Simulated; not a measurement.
# Phonons of TiZnSn in the AlB2 type

The plan: relax TiZnSn in the AlB2 type, check its phonons, and, if the lattice is stable, compute its Eliashberg function and ρ(T).

Program: an electronic-structure code. Level of theory: DFT LDA, scalar-relativistic, plane waves, PAW. Results are calculated unless marked as measured.

The structure was built from a prototype and need not be the compound's stable phase.

### 1. Starting point

The structure is hexagonal, space group P-6m2 (No. 187). Conventional cell: a = 4.036 Å, b = 4.036 Å, c = 4.238 Å, α = 90.00°, β = 90.00°, γ = 120.00°. Nearest to Ti lie 6 Sn at 3.15 Å and 6 Zn at 3.15 Å. Sn has 3 Zn at 2.33 Å and 6 Ti at 3.15 Å nearest. Nearest to Zn lie 3 Sn at 2.33 Å and 6 Ti at 3.15 Å. Farther neighbours are not listed.

### 2. Relaxation

The structure is brought to rest under this functional.

Input file input.yaml:

```yaml
crystal:
  lattice:
    - [4.03592, 0.0, 0.0]
    - [-2.01796, 3.49521, 0.0]
    - [0.0, 0.0, 4.23772]
  atoms:
    - { symbol: Ti, position: [0.0, 0.0, 0.0] }
    - { symbol: Sn, position: [0.33333333, 0.66666667, 0.5] }
    - { symbol: Zn, position: [0.66666667, 0.33333333, 0.5] }
kpoints:
  mp_grid: { grid: [9, 9, 8] }
hamiltonian:
  xc: lda
scf:
  occupations: { method: gaussian, width: 0.1 }
output:
  forces: true
  stress: true
  eigenvalues: true
relax:
  adjacent_minimum: "off"
  f_tol: 0.005
  max_steps: 80
  cell: { stress_tol: 0.05 }
```

Command:

```console
$ dft run input.yaml --threads 4 --pin off --max-ram 10240MiB --backend cpu --events-out ev --progress --plain --runs-dir out
```

Numbers of over 12 decimals in the logs are rounded to 6 here.

Output:

```text
Engine: dft, aarch64-unknown-linux-gnu
Pseudopotentials: kind: paw
Pseudopotential: Ti, paw, valence charge 12, recommended cutoff 420 eV (normal), Ti.paw
Pseudopotential: Sn, paw, valence charge 14, recommended cutoff 420 eV (normal), Sn.paw
Pseudopotential: Zn, paw, valence charge 12, recommended cutoff 420 eV (normal), Zn.paw
Functional definition: SPW92
  exchange = slater_x
  correlation = pw_c
Crystal: 3 atoms, lattice volume = 59.779 Å³
Basis set: ecut = 420 eV, 1167 PW (Γ)
Bands: 23, of which v1, the nominal top of the filled ones, is band 19 counted from 1 (18 counted from 0)
Symmetry: 12 space group operations
Space group: P-6m2 (ITA 187), of the structure as read, at distance tolerance 3.9e-5 Å
k-points: 60 of 648 (time reversal used)
Non-local potential: Ti, projectors of the file, l = 0: 3, l = 1: 2, l = 2: 3, l = 3: 1
Non-local potential: Sn, projectors of the file, l = 0: 2, l = 1: 2, l = 2: 2, l = 3: 2
Non-local potential: Zn, projectors of the file, l = 0: 2, l = 1: 2, l = 2: 3, l = 3: 1
PAW form: soft (Blöchl's): semilocal exchange-correlation on the pseudo side does not see the compensation charge
PAW frozen core: Ti, regenerated for the run's functional, and the local potential with it (the file was generated under x = pbe(κ = 0.804, μ = 0.219515), c = pbe(β = 0.066725))
PAW frozen core: Sn, regenerated for the run's functional, and the local potential with it (the file was generated under x = pbe(κ = 0.804, μ = 0.219515), c = pbe(β = 0.066725))
PAW frozen core: Zn, regenerated for the run's functional, and the local potential with it (the file was generated under x = pbe(κ = 0.804, μ = 0.219515), c = pbe(β = 0.066725))
PAW one-centre angular grid: Ti, 590 points (default); XC on 64 Gauss nodes
PAW one-centre angular grid: Sn, 590 points (default); XC on 64 Gauss nodes
PAW one-centre angular grid: Zn, 590 points (default); XC on 64 Gauss nodes
Initial density: superposition of atomic densities (neutral atoms: chi_scale 0, normalization atom), corrected by the library's trained network
Initial wavefunctions: pseudopotential atomic-orbital guess
Functional: x = slater, c = lda
SCF iter   1: F=—  HF=-11575.112479 eV  |F-HF|=—  |Δ(HF+E_count)|=         —  Δρ=1.28e-2  dr2=1.38e-1  ethr=1.77e-3  ⟨swp⟩=5.7  Hψ=6569  notcnv=0
preconditioner: auto → Kerker (q_TF=auto, 2.530 Å⁻¹)  [metal: Δε(μ)=0.036 eV  Ē_g=12.351 eV  σ=0.100 eV  W_gap=0.20  n_scr=20 (ndim 8)  ℏωp=26.3 eV  f_vac=0.000  D(μ)=0.96/eV (n_scr^D=2)]
SCF iter   2: F=—  HF=-11575.092842 eV  |F-HF|=—  |Δ(HF+E_count)|=   1.96e-2  Δρ=5.31e-3  dr2=2.82e-2  ethr=3.63e-4  ⟨swp⟩=2.0  Hψ=2082  notcnv=0
SCF iter   3: F=—  HF=-11575.088128 eV  |F-HF|=—  |Δ(HF+E_count)|=   4.71e-3  Δρ=1.16e-3  dr2=8.29e-4  ethr=7.43e-5  ⟨swp⟩=2.0  Hψ=1503  notcnv=0
SCF iter   4: F=—  HF=-11575.088082 eV  |F-HF|=—  |Δ(HF+E_count)|=   4.50e-5  Δρ=8.34e-4  dr2=3.90e-4  ethr=2.18e-6  ⟨swp⟩=2.0  Hψ=1982  notcnv=0
SCF iter   5: F=—  HF=-11575.087884 eV  |F-HF|=—  |Δ(HF+E_count)|=   1.99e-4  Δρ=2.41e-4  dr2=3.49e-5  ethr=1.03e-6  ⟨swp⟩=2.0  Hψ=1909  notcnv=0
SCF iter   6: F=—  HF=-11575.087871 eV  |F-HF|=—  |Δ(HF+E_count)|=   1.30e-5  Δρ=5.02e-5  dr2=2.59e-6  ethr=9.17e-8  ⟨swp⟩=2.0  Hψ=1978  notcnv=0
SCF iter   7: F=—  HF=-11575.087870 eV  |F-HF|=—  |Δ(HF+E_count)|=   5.53e-7  Δρ=1.99e-5  dr2=3.51e-7  ethr=6.82e-9  ⟨swp⟩=2.1  Hψ=1732  notcnv=0
SCF iter   8: F=-11575.087870 eV  HF=-11575.087870 eV  |F-HF|=2.38e-8  |Δ(HF+E_count)|=   3.35e-8  Δρ=7.26e-6  dr2=4.08e-8  ethr=2.63e-10  ⟨swp⟩=6.0  Hψ=6071  notcnv=0
SCF 1 converged in 8 iterations: F = -11575.087870 eV  dr2 = 4.08e-8
  greatest PAW one-centre occupation: 0.999 electrons in one spin orbital (limit 2), on the Ti atom at site 0 (counted from 0), in its partial waves of l = 0
relax step   1: F+E_penalty+E_count = -11575.08787023 eV  Δ(F+E_penalty+E_count) = +0.000e0 eV  max|allowed force component| = 1.203e-16 eV/Å  Δτ_max = 0.0000 Å  P = -1.134 GPa  Ω = 59.779 Å³  (8 SCF iters, dr2 threshold 1.00e-7 eV, accepted)
Crystal: 3 atoms, lattice volume = 58.486 Å³
Basis set: ecut = 420 eV, 1165 PW (Γ)
Initial density: handed on by an earlier stage of this run
Initial wavefunctions: those handed on with the density
iter 1 solved again at ethr=6.55e-5 eV; its pass at ethr=3.10e-3 eV (dr2=2.49e-2 eV) is discarded
SCF iter   1: F=—  HF=-11575.510857 eV  |F-HF|=—  |Δ(HF+E_count)|=         —  Δρ=4.79e-3  dr2=2.50e-2  ethr=6.55e-5  ⟨swp⟩=2.0  Hψ=8511  notcnv=0
preconditioner: auto → Kerker (q_TF=auto, 2.539 Å⁻¹)  [metal: Δε(μ)=0.044 eV  Ē_g=12.155 eV  σ=0.100 eV  W_gap=0.24  n_scr=20 (ndim 8)  ℏωp=26.6 eV  f_vac=0.000  D(μ)=1.04/eV (n_scr^D=8)]
SCF iter   2: F=—  HF=-11575.507162 eV  |F-HF|=—  |Δ(HF+E_count)|=   3.69e-3  Δρ=2.43e-3  dr2=6.69e-3  ethr=6.55e-5  ⟨swp⟩=1.9  Hψ=1491  notcnv=0
SCF iter   3: F=—  HF=-11575.505945 eV  |F-HF|=—  |Δ(HF+E_count)|=   1.22e-3  Δρ=1.32e-3  dr2=1.11e-3  ethr=1.76e-5  ⟨swp⟩=2.0  Hψ=2075  notcnv=0
SCF iter   4: F=—  HF=-11575.505422 eV  |F-HF|=—  |Δ(HF+E_count)|=   5.23e-4  Δρ=4.12e-4  dr2=1.13e-4  ethr=2.91e-6  ⟨swp⟩=2.4  Hψ=2288  notcnv=0
SCF iter   5: F=—  HF=-11575.505386 eV  |F-HF|=—  |Δ(HF+E_count)|=   3.58e-5  Δρ=1.58e-4  dr2=1.42e-5  ethr=2.98e-7  ⟨swp⟩=2.0  Hψ=2194  notcnv=0
SCF iter   6: F=—  HF=-11575.505383 eV  |F-HF|=—  |Δ(HF+E_count)|=   3.43e-6  Δρ=3.87e-5  dr2=8.32e-7  ethr=3.74e-8  ⟨swp⟩=2.0  Hψ=2282  notcnv=0
SCF iter   7: F=-11575.505382 eV  HF=-11575.505382 eV  |F-HF|=1.20e-7  |Δ(HF+E_count)|=   1.07e-7  Δρ=1.17e-5  dr2=1.59e-7  ethr=7.89e-10  ⟨swp⟩=7.2  Hψ=7407  notcnv=0
SCF 2 converged in 7 iterations: F = -11575.505382 eV  dr2 = 1.59e-7
relax step   2: F+E_penalty+E_count = -11575.50538228 eV  Δ(F+E_penalty+E_count) = -4.175e-1 eV  max|allowed force component| = 9.714e-17 eV/Å  Δτ_max = 0.0000 Å  P = -2.589 GPa  Ω = 58.486 Å³  energy of the carried Pulay correction = +3.625e-4 eV  (7 SCF iters, dr2 threshold 3.00e-7 eV, accepted)
Crystal: 3 atoms, lattice volume = 56.399 Å³
Basis set: ecut = 420 eV, 1117 PW (Γ)
iter 1 solved again at ethr=9.44e-5 eV; its pass at ethr=3.10e-3 eV (dr2=3.59e-2 eV) is discarded
SCF iter   1: F=—  HF=-11575.829318 eV  |F-HF|=—  |Δ(HF+E_count)|=         —  Δρ=5.50e-3  dr2=3.56e-2  ethr=9.44e-5  ⟨swp⟩=2.0  Hψ=9573  notcnv=0
preconditioner: auto → Kerker (q_TF=auto, 2.555 Å⁻¹)  [metal: Δε(μ)=0.015 eV  Ē_g=12.256 eV  σ=0.100 eV  W_gap=0.09  n_scr=20 (ndim 8)  ℏωp=27.1 eV  f_vac=0.000  D(μ)=1.13/eV (n_scr^D=8)]
SCF iter   2: F=—  HF=-11575.823843 eV  |F-HF|=—  |Δ(HF+E_count)|=   5.47e-3  Δρ=2.81e-3  dr2=1.06e-2  ethr=9.38e-5  ⟨swp⟩=2.1  Hψ=1794  notcnv=0
[...]
relax step   7: F+E_penalty+E_count = -11576.40412104 eV  Δ(F+E_penalty+E_count) = -7.814e-2 eV  max|allowed force component| = 5.590e-17 eV/Å  Δτ_max = 0.0000 Å  P = +1.395 GPa  Ω = 50.125 Å³  energy of the carried Pulay correction = +3.130e-3 eV  (6 SCF iters, dr2 threshold 3.00e-7 eV, accepted)
relax step   8: F+E_penalty+E_count = -11576.40519582 eV  Δ(F+E_penalty+E_count) = -1.075e-3 eV  max|allowed force component| = 2.159e-17 eV/Å  Δτ_max = 0.0000 Å  P = -1.750 GPa  Ω = 51.475 Å³  energy of the carried Pulay correction = +2.541e-3 eV  (6 SCF iters, dr2 threshold 3.00e-7 eV, accepted)
relax step   9: F+E_penalty+E_count = -11576.41160559 eV  Δ(F+E_penalty+E_count) = -6.410e-3 eV  max|allowed force component| = 1.234e-17 eV/Å  Δτ_max = 0.0000 Å  P = +0.171 GPa  Ω = 50.632 Å³  energy of the carried Pulay correction = +2.900e-3 eV  (6 SCF iters, dr2 threshold 3.00e-7 eV, accepted)
relax step  10: F+E_penalty+E_count = -11576.41169920 eV  Δ(F+E_penalty+E_count) = -9.361e-5 eV  max|allowed force component| = 4.934e-17 eV/Å  Δτ_max = 0.0000 Å  P = +0.062 GPa  Ω = 50.677 Å³  energy of the carried Pulay correction = +2.878e-3 eV  (6 SCF iters, dr2 threshold 1.78e-7 eV, accepted)
relax step  11: F+E_penalty+E_count = -11576.41169896 eV  Δ(F+E_penalty+E_count) = +2.383e-7 eV  max|allowed force component| = 8.327e-17 eV/Å  Δτ_max = 0.0000 Å  P = -0.001 GPa  Ω = 50.705 Å³  energy of the carried Pulay correction = +2.867e-3 eV  (6 SCF iters, dr2 threshold 2.97e-8 eV, accepted)
relax step  12: F+E_penalty+E_count = -11576.41882845 eV  Δ(F+E_penalty+E_count) = -7.129e-3 eV  max|allowed force component| = 8.327e-17 eV/Å  Δτ_max = 0.0000 Å  P = +0.226 GPa  Ω = 50.705 Å³  stress off target by 3.59e-1 GPa  SCF on the basis re-selected at this cell (its energy is not comparable with the rows above)  (7 SCF iters)
relax step  13: F+E_penalty+E_count = -11576.41903134 eV  Δ(F+E_penalty+E_count) = -2.029e-4 eV  max|allowed force component| = 4.934e-17 eV/Å  Δτ_max = 0.0000 Å  P = +0.021 GPa  Ω = 50.799 Å³  energy of the carried Pulay correction = -3.691e-5 eV  (6 SCF iters, dr2 threshold 3.00e-7 eV, accepted)
iter 1 solved again at ethr=4.18e-8 eV; its pass at ethr=3.10e-3 eV (dr2=1.59e-5 eV) is discarded
SCF iter   1: F=—  HF=-11576.419068 eV  |F-HF|=—  |Δ(HF+E_count)|=         —  Δρ=3.96e-6  dr2=1.77e-9  ethr=4.18e-8  ⟨swp⟩=3.1  Hψ=10011  notcnv=0
eigensolver tolerance schedule: the retry pair's looser diagonalisation over-reported the residual by 8983.06 of it (diagonalisation noise at 0.14 of the residual, at the tolerance the schedule requests for it); recorded, not acted on — ethr = c·dr2/N_el stays at c = 1.0e-1
preconditioner: auto → none  [metal: Δε(μ)=0.039 eV  Ē_g=12.665 eV  σ=0.100 eV  W_gap=0.21  n_scr=8 (ndim 8)  ℏωp=28.5 eV  f_vac=0.000  D(μ)=3.19/eV (n_scr^D=32)]
SCF iter   2: F=—  HF=-11576.419066 eV  |F-HF|=—  |Δ(HF+E_count)|=   2.03e-6  Δρ=2.43e-6  dr2=1.29e-9  ethr=4.65e-12  ⟨swp⟩=3.2  Hψ=3094  notcnv=0
SCF iter   3: F=—  HF=-11576.419066 eV  |F-HF|=—  |Δ(HF+E_count)|=  3.64e-11  Δρ=9.99e-7  dr2=1.16e-10  ethr=3.40e-12  ⟨swp⟩=2.0  Hψ=1937  notcnv=0
iter 4 did not close the SCF: its close was put off for the readings that it lacked (scf_convergence_deferred on its scf_iter line)
SCF iter   4: F=-11576.419066 eV  HF=-11576.419066 eV  |F-HF|=1.46e-11  |Δ(HF+E_count)|=  4.91e-11  Δρ=1.66e-7  dr2=1.83e-11  ethr=1.00e-12  ⟨swp⟩=2.0  Hψ=1689  notcnv=0
iter 5 did not close the SCF: its close was put off for the readings that it lacked (scf_convergence_deferred on its scf_iter line)
SCF iter   5: F=-11576.419066 eV  HF=-11576.419066 eV  |F-HF|=3.64e-12  |Δ(HF+E_count)|=  1.82e-12  Δρ=7.92e-8  dr2=2.46e-12  ethr=1.00e-12  ⟨swp⟩=1.0  Hψ=1380  notcnv=0
iter 6 did not close the SCF: its close was put off for the readings that it lacked (scf_convergence_deferred on its scf_iter line)
SCF iter   6: F=-11576.419066 eV  HF=-11576.419066 eV  |F-HF|=0.00e0  |Δ(HF+E_count)|=  3.64e-12  Δρ=1.16e-8  dr2=5.61e-14  ethr=1.00e-12  ⟨swp⟩=1.0  Hψ=1380  notcnv=0
iter 7 did not close the SCF: its close was put off for the readings that it lacked (scf_convergence_deferred on its scf_iter line)
SCF iter   7: F=-11576.419066 eV  HF=-11576.419066 eV  |F-HF|=0.00e0  |Δ(HF+E_count)|=    0.00e0  Δρ=3.79e-9  dr2=1.39e-14  ethr=1.00e-12  ⟨swp⟩=1.0  Hψ=1380  notcnv=0
SCF iter   8: F=-11576.419066 eV  HF=-11576.419066 eV  |F-HF|=5.46e-12  |Δ(HF+E_count)|=  3.64e-12  Δρ=1.20e-9  dr2=1.26e-15  ethr=1.00e-12  ⟨swp⟩=3.0  Hψ=4259  notcnv=0
SCF 14 converged in 8 iterations: F = -11576.419066 eV  dr2 = 1.26e-15
relax step  14: F+E_penalty+E_count = -11576.41906631 eV  Δ(F+E_penalty+E_count) = -3.496e-5 eV  max|allowed force component| = 3.392e-17 eV/Å  Δτ_max = 0.0000 Å  P = +0.021 GPa  Ω = 50.799 Å³  stress off target by 3.49e-2 GPa  SCF on the basis re-selected at this cell (its energy is not comparable with the rows above)  (8 SCF iters)
basis re-selected at this cell: Δ(F+E_penalty+E_count) = -3.496e-5 eV, ΔP = +0.000 GPa vs the last step (what re-selecting the basis moved, of the pressure what is left beyond the Pulay correction that the steps carried, after the strain that the cell walked since its last selection, with what the two solves' SCF thresholds leave and, on support functions, any second-order correction that the steps lacked; it is no m [...]
SCF converged after 8 iterations
Free energy (F): -11576.419066 eV
Harris-Foulkes:  -11576.419066 eV  (|F-HF|=5.46e-12)
Internal energy: -11576.403140 eV  (E = F + TS)
E sigma→0 (E₀):  -11576.411103 eV
Entropy (-TS):   -0.015927 eV (-5.309 meV/atom)
Fermi energy:    14.170088 eV
--- Per-component energies (eV) ---
  E_band       = -110.277417
  E_kinetic    = 597.519291
  E_local      = -2932.186096  (includes V_loc(G=0)·N_el)
  E_nonlocal   = 598.816601
  E_hartree    = 1413.283877
  E_xc         = -613.888396
  E_vxc        = -277.397742  (∫ρ·V_xc dr)
  E_paw        = -6749.627744  (= ΣΔE_a)
  E_vpaw       = -923.596955  (= ΣTr[D̂ρ^β])
  E_aug_tail   = -0.000269  (compensation charges beyond the density's cutoff)
  E_ewald      = -3892.628395
  E_core_change = 2.307990  (= ΣΔE_core)
  E_smearing   = -0.015927  (= −TS)
  E_closure    = 0.000000  (closes the sum)
  Σ components = -11576.419066   (vs F -11576.419066, Δ=0.00e0)
--- Forces (eV/Å), atoms counted from 1 ---
  atom   1  Ti     0.00000000     0.00000000     0.00000000
  atom   2  Sn     0.00000000    -0.00000000    -0.00000000
  atom   3  Zn    -0.00000000     0.00000000     0.00000000
  max |Σ_I F_I| component: 3.70e-17 eV/Å
--- Stress (GPa, compression-positive) ---
        0.034914       0.000000      -0.000000
       -0.000000       0.034914       0.000000
       -0.000000       0.000000      -0.006050
  P = ⅓ Tr σ = 0.0213 GPa (0.213 kbar)
--- Band table (eV; the first three rows and the last of 60) ---
  k-point 0: bands = [... 15 lower, 11.0737, 11.0737, 12.7751, 13.3643, 15.6492, 15.6492, 15.7460, 15.7460]
  k-point 1: bands = [... 15 lower, 11.3530, 11.3530, 12.9882, 13.5329, 14.6719, 14.6719, 16.8793, 16.8793]
  k-point 2: bands = [... 15 lower, 12.1352, 12.1352, 12.5071, 13.8667, 13.8667, 14.0160, 15.8878, 17.1881]
  k-point 59: bands = [... 15 lower, 9.5405, 10.1566, 11.6206, 12.2515, 14.7733, 15.4739, 15.5643, 15.6465]
--- Relaxed structure (12 steps of the walk, 12 accepted, 2 SCFs on fresh bases) ---
  F+E_penalty+E_count = -11576.41906631 eV   max|allowed force component| = 3.392e-17 eV/Å   (the final SCF, on the basis selected at the relaxed cell)
  cell:  # Å, volume = 50.7987 Å³
    - [4.451726, 0.0, 0.0]
    - [-2.225863, 3.855308, 0.0]
    - [0.0, 0.0, 2.959821]
  atoms:
    - { symbol: Ti, position: [0, 0, 0.0] }
    - { symbol: Sn, position: [0.333333, 0.666667, 0.5] }
    - { symbol: Zn, position: [0.666667, 0.333333, 0.5] }
```

Elapsed: 44 s, on 4 threads of Arm Neoverse V1, shared host; peak memory 0.48 GiB; 2.8 min of CPU time.

Step by step:

```
step  energy less that of the first step (eV)  largest force component (eV/Å)  pressure (GPa)  volume (Å³)
   1                                   0.0000                          0.0000           -1.13        59.78
   2                                  -0.4175                          0.0000           -2.59        58.49
   3                                  -0.7335                          0.0000           -2.14        56.40
   4                                  -0.9694                          0.0000           -0.99        54.25
   5                                  -1.1237                          0.0000            0.48        52.29
   6                                  -1.2381                          0.0000            1.44        50.80
   7                                  -1.3163                          0.0000            1.40        50.13
   8                                  -1.3173                          0.0000           -1.75        51.48
   9                                  -1.3237                          0.0000            0.17        50.63
  10                                  -1.3238                          0.0000            0.06        50.68
  11                                  -1.3238                          0.0000            0.00        50.71
 12*                                  -1.3310                          0.0000            0.23        50.71
  13                                  -1.3312                          0.0000            0.02        50.80
 14*                                  -1.3312                          0.0000            0.02        50.80
```

Relaxation steps marked * repeat the geometry before them on a plane-wave basis chosen anew for their cell, so energy and pressure can jump there.

Forces are held to the 12 operations that the run works with; a distortion that breaks them can't arise in this run.

```
     cell as run  before  after   change
           a (Å)   4.036  4.452  +10.3 %
           b (Å)   4.036  4.452  +10.3 %
           c (Å)   4.238  2.960  -30.2 %
volume (Å³/atom)   19.93  16.93  -15.0 %
```

The relaxed structure:

```xyz
3
Lattice="4.4517 0.0000 0.0000 -2.2259 3.8553 0.0000 0.0000 0.0000 2.9598" Properties=species:S:1:pos:R:3 pbc="T T T"
Ti    0.0000    0.0000    0.0000
Sn    0.0000    2.5702    1.4799
Zn    2.2259    1.2851    1.4799
```

Numbers from this step:

- pressure: 0.02126 GPa
- volume per atom: 16.93 Å³
- metallic on mesh: yes
- gap on the k-mesh: 0 eV

The largest force is now zero by symmetry and the largest stress component 0.035 GPa.

### 3. Relaxing cell and atoms

The relaxation is repeated from the new cell as a check.

input.yaml, the sections that differ from step 2:

```yaml
crystal:
  lattice:
    - [4.4517257549, 0.0, 0.0]
    - [-2.2258628775, 3.8553075945, 0.0]
    - [0.0, 0.0, 2.9598205026]
  atoms:
    - { symbol: Ti, position: [0.0, 0.0, 0.0] }
    - { symbol: Sn, position: [0.3333333333, 0.6666666667, 0.5] }
    - { symbol: Zn, position: [0.6666666667, 0.3333333333, 0.5] }
kpoints:
  mp_grid: { grid: [9, 9, 10] }
# hamiltonian, scf, output, relax: as in step 2
```

Output:

```text
[the first part of the log is left out]
  E_paw        = -6749.665151  (= ΣΔE_a)
  E_vpaw       = -923.656976  (= ΣTr[D̂ρ^β])
  E_aug_tail   = -0.000269  (compensation charges beyond the density's cutoff)
  E_ewald      = -3892.213189
  E_core_change = 2.307990  (= ΣΔE_core)
  E_smearing   = -0.014760  (= −TS)
  E_closure    = -0.000000  (closes the sum)
  Σ components = -11576.415093   (vs F -11576.415093, Δ=0.00e0)
[...]
--- Stress (GPa, compression-positive) ---
       -0.000200       0.000000       0.000000
        0.000000      -0.000200       0.000000
        0.000000       0.000000       0.001150
  P = ⅓ Tr σ = 0.0003 GPa (0.003 kbar)
--- Band table (eV; the first three rows and the last of 72) ---
[...]
--- Relaxed structure (4 steps of the walk, 4 accepted, 1 SCFs on fresh bases) ---
[...]
cell:  # Å, volume = 50.8003 Å³
    - [4.447808, 2.8842121352162614e-11, 0.0]
    - [-2.223904, 3.851915, 0.0]
    - [0.0, 0.0, 2.965129]
  atoms:
    - { symbol: Ti, position: [0, 0, 0.0] }
    - { symbol: Sn, position: [0.333333, 0.666667, 0.500000] }
    - { symbol: Zn, position: [0.666667, 0.333333, 0.500000] }
```

It took 14 s on 4 threads; peak memory 0.47 GiB; 52 s of CPU time.

The steps of the relaxation:

```
step  energy less that of the first step (eV)  largest force component (eV/Å)  pressure (GPa)  volume (Å³)
   1                                   0.0000                          0.0000            0.00        50.80
   2                                   0.0000                          0.0000           -0.08        50.83
   3                                  -0.0001                          0.0000            0.08        50.77
   4                                  -0.0001                          0.0000            0.00        50.80
   5                                  -0.0001                          0.0000            0.00        50.80
```

The log counts 1 steps on a newly chosen plane-wave basis, not all of them marked here; energy and pressure can jump at such steps.

```
conventional cell, symmetrised  before  after  change
                         a (Å)   4.452  4.448  -0.1 %
                         b (Å)   4.452  4.448  -0.1 %
                         c (Å)   2.960  2.965  +0.2 %
              volume (Å³/atom)   16.93  16.93  +0.0 %
```

The relaxed structure:

```xyz
3
Lattice="4.4478 0.0000 0.0000 -2.2239 3.8519 0.0000 0.0000 0.0000 2.9651" Properties=species:S:1:pos:R:3 pbc="T T T"
Ti    0.0000    0.0000    0.0000
Sn    0.0000    2.5679    1.4826
Zn    2.2239    1.2840    1.4826
```

This step gave:

```
pressure : 2.50e-4 GPa
```

The largest force is now zero by symmetry and the largest stress component 0.0012 GPa.

(Part 1 of 3 ends here.)

[Logs are printed without paths, hosts, clocks, repeated set-up lines and the standing remarks that a program may print on its own settings, such as how far it seeks lower states.]

[Hosts, paths, dates, database ids (printed as entryN), source tags and the programs' standing remarks are cut or masked in the printed files.]
